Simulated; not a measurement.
**Sn2SeO (built on the sites of a database entry of SnSe): relaxing the cell for a phonon run**

Aim: bring Sn2SeO (built on the sites of a database entry of SnSe) to small forces and stress, as phonons need.

Program: an electronic-structure code. Level of theory: DFT LDA, scalar-relativistic, plane waves, PAW. Results are calculated unless marked as measured.

The structure was built from a prototype and need not be the compound's stable phase.

### 1. The starting structure

It takes space group Amm2 (No. 38, orthorhombic). The conventional cell has a = 4.118 Å, b = 4.110 Å, c = 11.162 Å, α = 90.00°, β = 90.00°, γ = 90.00°. Sn has 1 Se at 2.63 Å nearest. Nearest to Sn lie 1 O at 2.63 Å and 4 Se at 2.92 Å. Nearest to Se lie 5 Sn at 2.63 to 2.92 Å. O has 1 Sn at 2.63 Å nearest. Farther neighbours and most contacts between anions are not listed.

### 2. A coarse first look

A quick single point on a coarse mesh tells whether the cell has a gap and how far it is from rest, which sets the k mesh and smearing that follow.

input.yaml reads:

```yaml
crystal:
  lattice:
    - [2.05501, -5.58096, 0.0]
    - [2.05501, 5.58096, 0.0]
    - [0.0, 0.0, 4.11766]
  atoms:
    - { symbol: Sn, position: [0.88, 0.12, 0.25] }
    - { symbol: Sn, position: [0.12, 0.88, 0.75] }
    - { symbol: Se, position: [0.644, 0.356, 0.25] }
    - { symbol: O, position: [0.356, 0.644, 0.75] }
kpoints:
  mp_grid: { grid: [6, 6, 4] }
hamiltonian:
  xc: lda
scf:
  occupations: { method: gaussian, width: 0.1 }
output:
  forces: true
  stress: true
  eigenvalues: true
```

Started as:

```console
$ dft run input.yaml --threads 8 --pin off --max-ram 14336MiB --backend cpu --events-out ev --progress --plain --runs-dir out
```

Numbers of over 12 decimals in the logs are rounded to 6 here.

The log of the run:

```text
Engine: dft, aarch64-unknown-linux-gnu
Pseudopotentials: kind: paw
Pseudopotential: Sn, paw, valence charge 14, recommended cutoff 420 eV (normal), Sn.paw
Pseudopotential: Se, paw, valence charge 16, recommended cutoff 420 eV (normal), Se.paw
Pseudopotential: O, paw, valence charge 6, recommended cutoff 420 eV (normal), O.paw
Functional definition: SPW92
  exchange = slater_x
[...]
k-point 0: bands = [... 21 lower, 4.8045, 6.0468, 6.3968, 7.0355, 11.1672, 11.3508, 11.7000, 11.8419, ... 1 higher]
  k-point 1: bands = [... 21 lower, 5.5284, 6.2658, 6.6794, 6.9936, 9.7784, 10.7152, 10.7183, 11.5425, ... 1 higher]
  k-point 2: bands = [... 21 lower, 5.9513, 6.4694, 7.1882, 7.6943, 8.7626, 8.8451, 9.6020, 10.6217, ... 1 higher]
  k-point 38: bands = [... 21 lower, 6.3784, 6.4054, 6.5370, 6.9514, 8.9977, 9.2500, 9.8416, 10.8885, ... 1 higher]
[key lines of the parts left out:]
SCF converged after 7 iterations
Free energy (F): -17696.112168 eV
Fermi energy:    7.877240 eV
P = ⅓ Tr σ = -8.5747 GPa (-85.747 kbar)
```

Elapsed: 2.8 s, on 8 threads of Arm Neoverse N1, shared host; peak memory 0.44 GiB; 19 s of CPU time.

A gap read on the k-mesh alone can miss the band edges.

This step gave:

| Quantity | Value |
| --- | --- |
| pressure | -8.575 GPa |
| volume per atom | 23.61 Å³ |
| gap on the k-mesh | 0.2842 eV |
| direct gap on mesh | 0.8297 eV |

The coarse mesh shows a gap of 0.28 eV and a pressure of -8.6 GPa.

### 3. Coarse relaxation

The start is far from rest, so a relaxation with loose tolerances brings it close first.

input.yaml, as its differences from that of step 2:

```diff
@@ -11,3 +11,3 @@
 kpoints:
-  mp_grid: { grid: [6, 6, 4] }
+  mp_grid: { grid: [6, 6, 6] }
 hamiltonian:
@@ -20 +20,6 @@
   eigenvalues: true
+relax:
+  adjacent_minimum: "off"
+  f_tol: 0.05
+  max_steps: 80
+  cell: { stress_tol: 0.5 }
```

The log of the run:

```text
[...]
Crystal: 4 atoms, lattice volume = 94.450 Å³
Basis set: ecut = 420 eV, 1821 PW (Γ)
Bands: 30, of which v1, the nominal top of the filled ones, is band 25 counted from 1 (24 counted from 0)
Symmetry: 4 space group operations
[...]
k-points: 52 of 216 (time reversal used)
[...]
cell:  # Å, volume = 83.0539 Å³
    - [1.986378, -5.359434, 0]
    - [1.986378, 5.359434, 0]
    - [0, 0, 3.900758]
  atoms:
    - { symbol: Sn, position: [0.885823, 0.114177, 0.250000] }
    - { symbol: Sn, position: [0.147161, 0.852839, 0.75] }
    - { symbol: Se, position: [0.629187, 0.370813, 0.250000] }
    - { symbol: O, position: [0.337829, 0.662171, 0.75] }
[key lines of the parts left out:]
SCF converged after 6 iterations
Free energy (F): -17697.133932 eV
Fermi energy:    10.023972 eV
P = ⅓ Tr σ = -0.3765 GPa (-3.765 kbar)
```

It took 32 s on 8 threads; peak memory 0.54 GiB.

Step by step:

```
step  energy less that of the first step (eV)  largest force component (eV/Å)  pressure (GPa)  volume (Å³)
   1                                   0.0000                          1.4567           -8.63        94.45
   2                                  -0.8941                          1.0745           -1.33        84.09
   3                                  -0.4472                          5.6252            9.06        81.97
   4                                  -1.0146                          0.2770           -0.20        83.37
   5                                  -1.0233                          0.2524            0.19        82.59
   6                                  -1.0240                          0.3351            0.46        82.84
   7                                  -1.0326                          0.0450           -0.22        83.05
  8*                                  -1.0226                          0.0463           -0.38        83.05
```

Relaxation steps marked * repeat the geometry before them on a plane-wave basis chosen anew for their cell, so energy and pressure can jump there. Relaxation step 3 was tried and not accepted.

Forces are held to the 4 operations that the run works with; a distortion that breaks them can't arise in this run.

```
conventional cell, symmetrised  before   after   change
                         a (Å)   4.118   3.901   -5.3 %
                         b (Å)   4.110   3.973   -3.3 %
                         c (Å)  11.162  10.719   -4.0 %
              volume (Å³/atom)   23.61   20.76  -12.1 %
```

The atoms that moved most (Å, as changes of fractional coordinates times the final cell):

```
atom     dx      dy     dz  length
 Sn2  0.000  -0.291  0.000   0.291
  O4  0.000   0.195  0.000   0.195
 Se3  0.000   0.159  0.000   0.159
 Sn1  0.000  -0.062  0.000   0.062
```

Final coordinates:

```xyz
4
Lattice="1.9864 -5.3594 0.0000 1.9864 5.3594 0.0000 0.0000 0.0000 3.9008" Properties=species:S:1:pos:R:3 pbc="T T T"
Sn    1.9864   -4.1356    0.9752
Sn    1.9864    3.7820    2.9256
Se    1.9864   -1.3847    0.9752
O     1.9864    1.7383    2.9256
```

This step gave:

```yaml
pressure: -0.3765 GPa
volume_per_atom: 20.76 Å³
gap_on_the_k_mesh: 0 eV
```

In this step the volume went from 23.61 to 20.76 Å³/atom.

### 4. Relaxation

Harmonic phonons are second derivatives at a point where the forces vanish, and they are wanted at zero stress, so atoms and cell are relaxed first.

input.yaml reads:

```yaml
crystal:
  lattice:
    - [1.9863783272, -5.359434488, 0.0]
    - [1.9863783272, 5.359434488, 0.0]
    - [0.0, 0.0, 3.9007583189]
  atoms:
    - { symbol: Sn, position: [0.8858232973, 0.1141767027, 0.25] }
    - { symbol: Sn, position: [0.1471605373, 0.8528394627, 0.75] }
    - { symbol: Se, position: [0.6291869704, 0.3708130296, 0.25] }
    - { symbol: O, position: [0.3378291949, 0.6621708051, 0.75] }
kpoints:
  mp_grid: { grid: [12, 12, 12] }
hamiltonian:
  xc: lda
scf:
  occupations: { method: gaussian, width: 0.1 }
output:
  forces: true
  stress: true
  eigenvalues: true
  write_density: true
  write_potential: true
  elf: true
  volumetric_format: npy
relax:
  adjacent_minimum: "off"
  f_tol: 0.005
  max_steps: 80
  cell: { stress_tol: 0.05 }
```

The log of the run:

```text
[...]
Crystal: 4 atoms, lattice volume = 83.054 Å³
Basis set: ecut = 420 eV, 1643 PW (Γ)
Bands: 30, of which v1, the nominal top of the filled ones, is band 25 counted from 1 (24 counted from 0)
Symmetry: 4 space group operations
[...]
k-points: 301 of 1728 (time reversal used)
[...]
SCF iter   1: F=—  HF=-17697.154445 eV  |F-HF|=—  |Δ(HF+E_count)|=         —  Δρ=1.52e-2  dr2=2.04e-1  ethr=1.77e-3  ⟨swp⟩=6.6  Hψ=40798  notcnv=0
[...]
SCF iter   8: F=-17697.114038 eV  HF=-17697.114038 eV  |F-HF|=3.44e-8  |Δ(HF+E_count)|=   1.13e-7  Δρ=5.95e-6  dr2=5.11e-8  ethr=2.00e-10  ⟨swp⟩=13.7  Hψ=79791  notcnv=0
SCF 1 converged in 8 iterations: F = -17697.114038 eV  dr2 = 5.11e-8
  Residual-converged pass: ⟨swp⟩=1.0  Hψ=10239  notcnv=0  max |occ|·‖R‖ = 7.1e-9 eV (tolerance 1.0e-8 eV)  dr2=5.11e-8  dr2_onsite=1.10e-8  max |Δocc| = 1.7e-11
[...]
relax step   1: F+E_penalty+E_count = -17697.11403813 eV  Δ(F+E_penalty+E_count) = +0.000e0 eV  max|allowed force component| = 5.401e-2 eV/Å  Δτ_max = 0.0000 Å  P = -0.290 GPa  Ω = 83.054 Å³  (8 SCF iters, dr2 threshold 1.00e-7 eV, accepted)
Crystal: 4 atoms, lattice volume = 82.457 Å³
Basis set: ecut = 420 eV, 1627 PW (Γ)
[...]
SCF iter   6: F=-17697.114953 eV  HF=-17697.114953 eV  |F-HF|=6.70e-8  |Δ(HF+E_count)|=   9.65e-8  Δρ=7.07e-6  dr2=7.36e-8  ethr=8.00e-10  ⟨swp⟩=10.5  Hψ=77017  notcnv=0
SCF 2 converged in 6 iterations: F = -17697.114953 eV  dr2 = 7.36e-8
relax step   2: F+E_penalty+E_count = -17697.11495268 eV  Δ(F+E_penalty+E_count) = -9.146e-4 eV  max|allowed force component| = 2.430e-2 eV/Å  Δτ_max = 0.0103 Å  P = +0.250 GPa  Ω = 82.457 Å³  energy of the carried Pulay correction = +9.557e-4 eV  (6 SCF iters, dr2 threshold 4.00e-7 eV, rejected (line search))
Crystal: 4 atoms, lattice volume = 82.797 Å³
Basis set: ecut = 420 eV, 1635 PW (Γ)
[...]
SCF iter  10: F=-17697.114835 eV  HF=-17697.114835 eV  |F-HF|=3.64e-12  |Δ(HF+E_count)|=  1.09e-11  Δρ=5.81e-8  dr2=4.40e-12  ethr=1.00e-12  ⟨swp⟩=6.0  Hψ=39823  notcnv=0
SCF 3 converged in 10 iterations: F = -17697.114835 eV  dr2 = 4.40e-12
relax step   3: F+E_penalty+E_count = -17697.11483461 eV  Δ(F+E_penalty+E_count) = -7.965e-4 eV  max|allowed force component| = 1.377e-2 eV/Å  Δτ_max = 0.0053 Å  P = -0.013 GPa  Ω = 82.797 Å³  energy of the carried Pulay correction = +4.107e-4 eV  (10 SCF iters, accepted)
[...]
relax step   4: F+E_penalty+E_count = -17697.11483453 eV  Δ(F+E_penalty+E_count) = +7.640e-8 eV  max|allowed force component| = 5.319e-3 eV/Å  Δτ_max = 0.0019 Å  P = -0.004 GPa  Ω = 82.805 Å³  energy of the carried Pulay correction = +3.981e-4 eV  (6 SCF iters, dr2 threshold 1.19e-8 eV, accepted)
[...]
relax step   5: F+E_penalty+E_count = -17697.11482848 eV  Δ(F+E_penalty+E_count) = +6.049e-6 eV  max|allowed force component| = 6.833e-4 eV/Å  Δτ_max = 0.0005 Å  P = -0.001 GPa  Ω = 82.810 Å³  energy of the carried Pulay correction = +3.895e-4 eV  (6 SCF iters, dr2 threshold 1.77e-9 eV, accepted)
[...]
SCF iter   8: F=-17697.114456 eV  HF=-17697.114456 eV  |F-HF|=3.64e-12  |Δ(HF+E_count)|=    0.00e0  Δρ=4.54e-9  dr2=2.99e-14  ethr=1.00e-12  ⟨swp⟩=4.0  Hψ=35026  notcnv=0
SCF 6 converged in 8 iterations: F = -17697.114456 eV  dr2 = 2.99e-14
relax step   6: F+E_penalty+E_count = -17697.11445626 eV  Δ(F+E_penalty+E_count) = +3.722e-4 eV  max|allowed force component| = 7.223e-4 eV/Å  Δτ_max = 0.0000 Å  P = -0.006 GPa  Ω = 82.810 Å³  stress off target by 1.94e-2 GPa  SCF on the basis re-selected at this cell (its energy is not comparable with the rows above)  (8 SCF iters)
[...]
SCF converged after 8 iterations
Free energy (F): -17697.114456 eV
[...]
Internal energy: -17697.112773 eV  (E = F + TS)
E sigma→0 (E₀):  -17697.113615 eV
Entropy (-TS):   -0.001683 eV (-0.421 meV/atom)
Fermi energy:    10.227532 eV
[...]
--- Forces (eV/Å), atoms counted from 1 ---
  atom   1  Sn     0.00000000     0.00010761     0.00000000
  atom   2  Sn     0.00000000    -0.00072217    -0.00000000
  atom   3  Se     0.00000000     0.00015477    -0.00000000
  atom   4  O     -0.00000000     0.00046037    -0.00000000
  max |Σ_I F_I| component: 5.86e-7 eV/Å
--- Stress (GPa, compression-positive) ---
       -0.001084      -0.000000       0.000000
       -0.000000      -0.019397      -0.000000
        0.000000      -0.000000       0.001290
  P = ⅓ Tr σ = -0.0064 GPa (-0.064 kbar)
--- Band table (eV; the first three rows and the last of 301) ---
  k-point 0: bands = [... 21 lower, 6.0499, 7.1358, 7.7424, 8.5193, 13.2962, 13.4157, 14.1335, 14.2532, ... 1 higher]
  k-point 1: bands = [... 21 lower, 6.1198, 7.1681, 7.7507, 8.6080, 13.3517, 13.3659, 13.8827, 14.2999, ... 1 higher]
  k-point 2: bands = [... 21 lower, 6.4016, 7.2603, 7.7747, 8.8328, 12.9131, 13.1719, 13.9549, 14.1139, ... 1 higher]
  k-point 300: bands = [... 21 lower, 7.5274, 7.5334, 8.4845, 8.9764, 11.5102, 11.8509, 12.1433, 12.5113, ... 1 higher]
--- Relaxed structure (5 steps of the walk, 4 accepted, 1 SCFs on fresh bases) ---
[...]
cell:  # Å, volume = 82.8103 Å³
    - [1.984695, -5.354405, 0.0]
    - [1.984695, 5.354405, 0.0]
    - [0.0, 0.0, 3.896273]
  atoms:
    - { symbol: Sn, position: [0.885914, 0.114086, 0.250000] }
    - { symbol: Sn, position: [0.146855, 0.853145, 0.750000] }
    - { symbol: Se, position: [0.629846, 0.370154, 0.250000] }
    - { symbol: O, position: [0.337386, 0.662614, 0.750000] }
```

It took 2.1 min on 8 threads; peak memory 0.96 GiB.

Relaxation path:

```
step  energy less that of the first step (eV)  largest force component (eV/Å)  pressure (GPa)  volume (Å³)
   1                                   0.0000                          0.0540           -0.29        83.05
   2                                  -0.0009                          0.0243            0.25        82.46
   3                                  -0.0008                          0.0138           -0.01        82.80
   4                                  -0.0008                          0.0053            0.00        82.80
   5                                  -0.0008                          0.0007            0.00        82.81
  6*                                  -0.0004                          0.0007           -0.01        82.81
```

Relaxation steps marked * repeat the geometry before them on a plane-wave basis chosen anew for their cell, so energy and pressure can jump there. Relaxation step 2 was tried and not accepted.

The run keeps the 4 symmetry operations that it works with, so distortions that break them were not tested.

```
conventional cell, symmetrised  before   after  change
                         a (Å)   3.901   3.896  -0.1 %
                         b (Å)   3.973   3.969  -0.1 %
                         c (Å)  10.719  10.709  -0.1 %
              volume (Å³/atom)   20.76   20.70  -0.3 %
```

Final coordinates:

```cif
data_structure
_symmetry_space_group_name_H-M 'P 1'
_symmetry_Int_Tables_number 1
_cell_length_a 5.7104
_cell_length_b 5.7104
_cell_length_c 3.8963
_cell_angle_alpha 90.000
_cell_angle_beta 90.000
_cell_angle_gamma 139.324
_cell_volume 82.81
loop_
_atom_site_label
_atom_site_type_symbol
_atom_site_fract_x
_atom_site_fract_y
_atom_site_fract_z
_atom_site_occupancy
Sn1 Sn 0.88591 0.11409 0.25000 1
Sn2 Sn 0.14685 0.85315 0.75000 1
Se3 Se 0.62985 0.37015 0.25000 1
O4 O 0.33739 0.66261 0.75000 1
```

This step gave:

* pressure: -0.006397 GPa
* volume per atom: 20.70 Å³

Valence density in the ac plane of the conventional cell at fractional y = 0.000, with atoms of Sn and Se and O within 0.2 Å of it. It is the smooth field of the valence electrons, not physical close to the nuclei.

Values in e/Å³, 24 rows by 14 columns, each cell a mean:
```
 0  0  0  0  0  0  0  0  0  0  0  0  0  0
 0  0  0  0  0  1  1  1  1  1  0  0  0  0
 0  0  0  0  1  3  7  8  5  2  1  0  0  0
 0  0  0  0  1  5 11 14  9  3  1  0  0  0
 0  0  0  0  1  2  4  5  3  1  0  0  0  0
 0  0  0  0  0  1  1  1  1  0  0  0  0  0
 0  0  0  0  0  1  2  2  1  1  0  0  0  0
 0  0  0  0  1  3  5  6  4  2  0  0  0  0
 0  0  0  0  1  2  5  6  4  1  0  0  0  0
 0  0  0  0  0  1  1  1  1  0  0  0  0  0
 0  0  0  0  0  0  0  0  0  0  0  0  0  0
 0  0  0  0  0  0  0  0  0  0  0  0  0  0
 0  0  0  0  0  0  0  0  0  0  0  0  0  0
 4  2  1  0  0  0  0  0  0  0  0  1  1  3
28 13  3  1  0  0  0  0  0  0  0  1  5 19
23 11  2  1  0  0  0  0  0  0  0  1  5 16
 2  2  1  0  0  0  0  0  0  0  0  1  1  2
 0  0  0  0  0  0  0  0  0  0  0  0  0  0
 0  0  0  0  0  0  0  0  0  0  0  0  0  0
 2  2  1  0  0  0  0  0  0  0  0  0  1  2
11  7  3  1  0  0  0  0  0  0  0  1  4  9
12  8  3  1  0  0  0  0  0  0  0  1  4 10
 3  2  1  0  0  0  0  0  0  0  0  1  1  3
 0  0  0  0  0  0  0  0  0  0  0  0  0  0
```
Columns run along a (3.9 Å), rows up along c (10.7 Å), edges of the conventional cell, whose origin can differ from the input's. Atoms in or near the plane, at fractional coordinates: Sn at (0.00, 0.11), Sn at (0.50, 0.85), Se at (0.00, 0.37), O at (0.50, 0.66).

ELF in the ac plane of the conventional cell at fractional y = 0.000, with atoms of Sn and Se and O within 0.2 Å of it. It is the smooth field of the valence electrons, not physical close to the nuclei.

Values, 24 rows by 14 columns, each cell a mean:
```
0.21 0.20 0.21 0.27 0.38 0.47 0.52 0.53 0.50 0.44 0.33 0.24 0.20 0.20
0.07 0.10 0.20 0.33 0.40 0.40 0.37 0.35 0.38 0.40 0.38 0.27 0.15 0.08
0.08 0.13 0.23 0.32 0.33 0.20 0.08 0.06 0.12 0.26 0.34 0.29 0.19 0.10
0.09 0.14 0.23 0.30 0.28 0.11 0.01 0.00 0.04 0.18 0.32 0.27 0.19 0.11
0.07 0.10 0.17 0.23 0.27 0.21 0.12 0.10 0.15 0.24 0.26 0.21 0.14 0.09
0.04 0.06 0.10 0.17 0.23 0.28 0.29 0.29 0.29 0.26 0.21 0.14 0.08 0.05
0.03 0.05 0.12 0.28 0.50 0.65 0.70 0.71 0.69 0.60 0.41 0.20 0.09 0.04
0.04 0.07 0.20 0.48 0.73 0.77 0.62 0.51 0.70 0.78 0.64 0.34 0.13 0.05
0.05 0.08 0.19 0.47 0.74 0.80 0.70 0.61 0.75 0.80 0.65 0.33 0.13 0.06
0.05 0.06 0.09 0.23 0.50 0.68 0.76 0.77 0.74 0.62 0.38 0.16 0.07 0.05
0.09 0.07 0.06 0.06 0.13 0.25 0.35 0.38 0.32 0.20 0.09 0.06 0.06 0.08
0.38 0.32 0.22 0.11 0.05 0.04 0.04 0.05 0.04 0.04 0.07 0.16 0.27 0.35
0.78 0.74 0.66 0.48 0.24 0.09 0.03 0.02 0.05 0.14 0.34 0.56 0.70 0.76
0.72 0.76 0.78 0.71 0.50 0.24 0.08 0.05 0.13 0.33 0.61 0.75 0.78 0.75
0.29 0.49 0.72 0.77 0.62 0.34 0.13 0.08 0.20 0.46 0.70 0.77 0.64 0.39
0.30 0.50 0.71 0.75 0.61 0.35 0.14 0.09 0.21 0.46 0.69 0.76 0.64 0.40
0.71 0.73 0.73 0.67 0.49 0.26 0.10 0.07 0.15 0.34 0.58 0.71 0.74 0.72
0.66 0.63 0.56 0.43 0.25 0.12 0.05 0.04 0.07 0.17 0.33 0.49 0.59 0.65
0.35 0.34 0.31 0.24 0.15 0.07 0.04 0.03 0.05 0.10 0.19 0.27 0.32 0.35
0.21 0.26 0.31 0.29 0.22 0.13 0.06 0.05 0.08 0.16 0.25 0.31 0.29 0.24
0.03 0.08 0.23 0.35 0.30 0.20 0.10 0.07 0.13 0.25 0.33 0.32 0.17 0.05
0.02 0.07 0.23 0.37 0.34 0.25 0.13 0.09 0.17 0.30 0.36 0.33 0.15 0.03
0.22 0.28 0.36 0.38 0.34 0.25 0.16 0.14 0.19 0.29 0.37 0.38 0.33 0.25
0.41 0.40 0.37 0.33 0.30 0.30 0.34 0.37 0.33 0.29 0.31 0.35 0.39 0.40
```
Columns run along a (3.9 Å), rows up along c (10.7 Å), edges of the conventional cell, whose origin can differ from the input's. Atoms in or near the plane, at fractional coordinates: Sn at (0.00, 0.11), Sn at (0.50, 0.85), Se at (0.00, 0.37), O at (0.50, 0.66).

Electrostatic potential energy in the ac plane of the conventional cell at fractional y = 0.000, with atoms of Sn and Se and O within 0.2 Å of it. With pseudopotentials it is smooth inside the atoms' cores, unlike the true potential.

Values in eV, 24 rows by 14 columns, each cell a mean:
```
 10  11  11  11  10   9   7   7   8   9  10  11  11  11
 12  12  11   8   2  -4  -5  -4  -5  -2   5   9  11  12
 12  11   9   2  -7   3  19  22  14  -4  -5   6  10  12
 12  11   8  -1  -7  13  27  27  24   3  -8   4   9  12
 12  12   9   4  -6  -3   9  13   4  -7  -3   7  10  12
 13  13  12  10   6   0  -4  -4  -2   2   8  11  12  13
 13  13  13  13  11   5  -4  -7  -1   8  12  13  13  13
 13  14  14  14   8  -9 -12 -12 -12  -4  13  14  14  13
 13  13  14  14   9  -8 -12 -12 -12  -1  13  14  14  13
 13  13  14  15  14  11   4   2   7  13  15  14  14  13
 13  13  14  14  15  15  15  15  15  15  15  14  14  13
 12  13  13  14  14  15  15  15  15  15  14  14  13  13
  4   6   9  12  13  14  14  14  14  14  13  11   8   5
 -8  -9  -5   5  11  13  13  13  13  12   9   0  -7  -8
  3  -1  -9  -4   8  12  12  13  12  11   4  -9  -6   1
  2  -3 -10  -4   8  11  12  12  12  11   5  -9  -8   0
 -9  -8  -4   6  11  12  13  13  12  12   9   2  -6  -9
  4   6   9  11  12  13  13  13  13  13  12  10   8   5
  1   3   6   9  11  12  13  13  13  12  11   8   5   2
 -1  -5  -6   2   8  11  13  13  12  10   6  -2  -7  -4
 26  20  -1  -7   5  10  12  13  12   9   0  -8   7  24
 27  22   1  -7   4  10  12  13  12   8  -1  -8  10  26
  3  -3  -6   0   8  11  13  13  12  10   6  -4  -6   0
 -1   1   5   9  11  12  12  12  12  12  10   7   4   0
```
Columns run along a (3.9 Å; values clipped at the 3rd and 97th percentile), rows up along c (10.7 Å), edges of the conventional cell, whose origin can differ from the input's. Atoms in or near the plane, at fractional coordinates: Sn at (0.00, 0.11), Sn at (0.50, 0.85), Se at (0.00, 0.37), O at (0.50, 0.66).

In this step the volume went from 20.76 to 20.70 Å³/atom.

(Continued in part 2 of 2.)

[Logs are printed without paths, hosts, clocks, repeated set-up lines and the standing remarks that a program may print on its own settings, such as how far it seeks lower states.]

[Hosts, paths, dates, database ids (printed as entryN), source tags and the programs' standing remarks are cut or masked in the printed files.]
